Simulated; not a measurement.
Entries from a set of simulations; values are calculated unless marked as measured.

```
Simulated STM of Al(100)-c(2x2)-Si, bridge site
1.0
     4.05000    0.00000    0.00000
     0.00000    4.05000    0.00000
     0.00000    0.00000   24.95845
Al Si
8 1
Direct
  0.00000 0.50000 0.34057
  0.50000 0.00000 0.34057
  0.00000 0.00000 0.42170
  0.50000 0.50000 0.42170
  0.00036 0.50036 0.50346
  0.49964 0.99964 0.50346
  0.99322 0.00678 0.58401
  0.50678 0.49322 0.58401
  0.25000 0.75000 0.66318
# method: plane-wave DFT, r2SCAN, built-in PAW; Tersoff-Hamann images (and 3 further levels or steps)
# program: unnamed code
# settings of one run: cutoff 500 eV, 16×16×1 k-mesh, smearing width 0.05 eV, surface Al(100)-c(2x2)-Si, bridge site, biases (-0.05, -0.4, -1.2, 0.05, 0.4, 1.2) V, heights (2.5, 4) Å
# cost: 6 runs, 9.9 min in all on 2 threads of Intel Xeon Platinum 8259CL at 2.50GHz (Skylake/Cascade Lake), shared host (the runs of this entry)
# notes: The program’s warnings: published levels not confirmed and xc potential rough in thin density. Windows of 0.1 eV or less hold few states of the mesh, so their images are sensitive to sampling. The in-plane cell was held at the value typed in, not relaxed.
# work function: 5.19 eV
# filled states, sample bias -0.05 V, setpoint the mean density at 2.5 Å: corrugation 0.87 Å, highest over Si
# filled states, sample bias -0.05 V, setpoint the mean density at 4 Å: corrugation 0.43 Å, highest over Si
# filled states, sample bias -0.4 V, setpoint the mean density at 2.5 Å: corrugation 1.2 Å, highest over Si
# filled states, sample bias -0.4 V, setpoint the mean density at 4 Å: corrugation 0.64 Å, highest over Si
# filled states, sample bias -1.2 V, setpoint the mean density at 2.5 Å: corrugation 1.2 Å, highest over Si
# filled states, sample bias -1.2 V, setpoint the mean density at 4 Å: corrugation 0.59 Å, highest over Si
# empty states, sample bias +0.05 V, setpoint the mean density at 2.5 Å: corrugation 1.2 Å, highest over Si
# empty states, sample bias +0.05 V, setpoint the mean density at 4 Å: corrugation 0.78 Å, highest over Si
# empty states, sample bias +0.4 V, setpoint the mean density at 2.5 Å: corrugation 1.0 Å, highest over Si
# empty states, sample bias +0.4 V, setpoint the mean density at 4 Å: corrugation 0.50 Å, highest over Si
# empty states, sample bias +1.2 V, setpoint the mean density at 2.5 Å: corrugation 0.83 Å, highest over Si
# empty states, sample bias +1.2 V, setpoint the mean density at 4 Å: corrugation 0.35 Å, highest over Si
```

[Logs are printed without paths, hosts, clocks, repeated set-up lines and the standing remarks that a program may print on its own settings, such as how far it seeks lower states.]

[Hosts, paths, dates, database ids (printed as entryN), source tags and the programs' standing remarks are cut or masked in the printed files.]
